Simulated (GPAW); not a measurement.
Records of electronic-structure calculations.

## Ballistic transport through a Ga chain with a Ti atom bridging one bond, from relaxation to T(E)

The cell holds 13 atoms: 12 Ga and 1 Ti. Cell: a = 9.000 Å, b = 9.000 Å, c = 30.800 Å, α = 90.0°, β = 90.0°, γ = 90.0°. Regions: left lead, 6 atoms (6 Ga); channel, 1 atom (1 Ti); right lead, 6 atoms (6 Ga). Vacuum lies along a and b. The structure is stacked along c, and the current runs across the ab planes.

* method: GPAW LCAO, PAW setups; Landauer transmission from Green's functions with principal layers (ASE), zero bias (and 2 further levels or steps)
* program: GPAW 26.7.0
* settings of one run: DZP basis, PBE, grid spacing 0.2 Å, smearing width 0.1 eV, energies (-2, 2, 0.025) eV, broadening 0.0001 eV, 1×1×3 SCF mesh, 15 k-points along the leads, period 7.65 Å, temperature 300 K, bias (0.1, 0.2, 0.5, 1, 1.5, 2) V
* cost: 7 runs, 12 min in all on 1 thread of Arm Neoverse V1, shared host (the runs of this entry)
* notes: The leads kept an estimated spacing and the cell its length, so the junction may be under some tension or compression. The geometry comes from the orbital basis, which tends to overbind, and kept the symmetry of the start, so a structure of lower symmetry may lie lower. The run had no spin polarisation, so a magnetic state, which chains and small molecules with open shells often have, wasn’t tested. The currents use the zero-bias T(E) throughout, which holds only while the bias is small against the distance to the nearest feature.
* conductance: 1.92 G₀
* transmission at the Fermi level, mean of the spins: 1.95
* thermopower: 1.52 μV/K

In the dzp basis the junction conducts 1.92 G₀ at 300 K, with T = 1.95 a spin at the Fermi level; the sz basis reaches that conductance within 10 %. Relaxation moved atoms by up to 0.072 Å and took the conductance from 1.86 to 1.92 G₀, as a ratio a larger change than the step from dzp to the minimal basis.

[Hosts, paths, dates, database ids (printed as entryN), source tags and the programs' standing remarks are cut or masked in the printed files.]
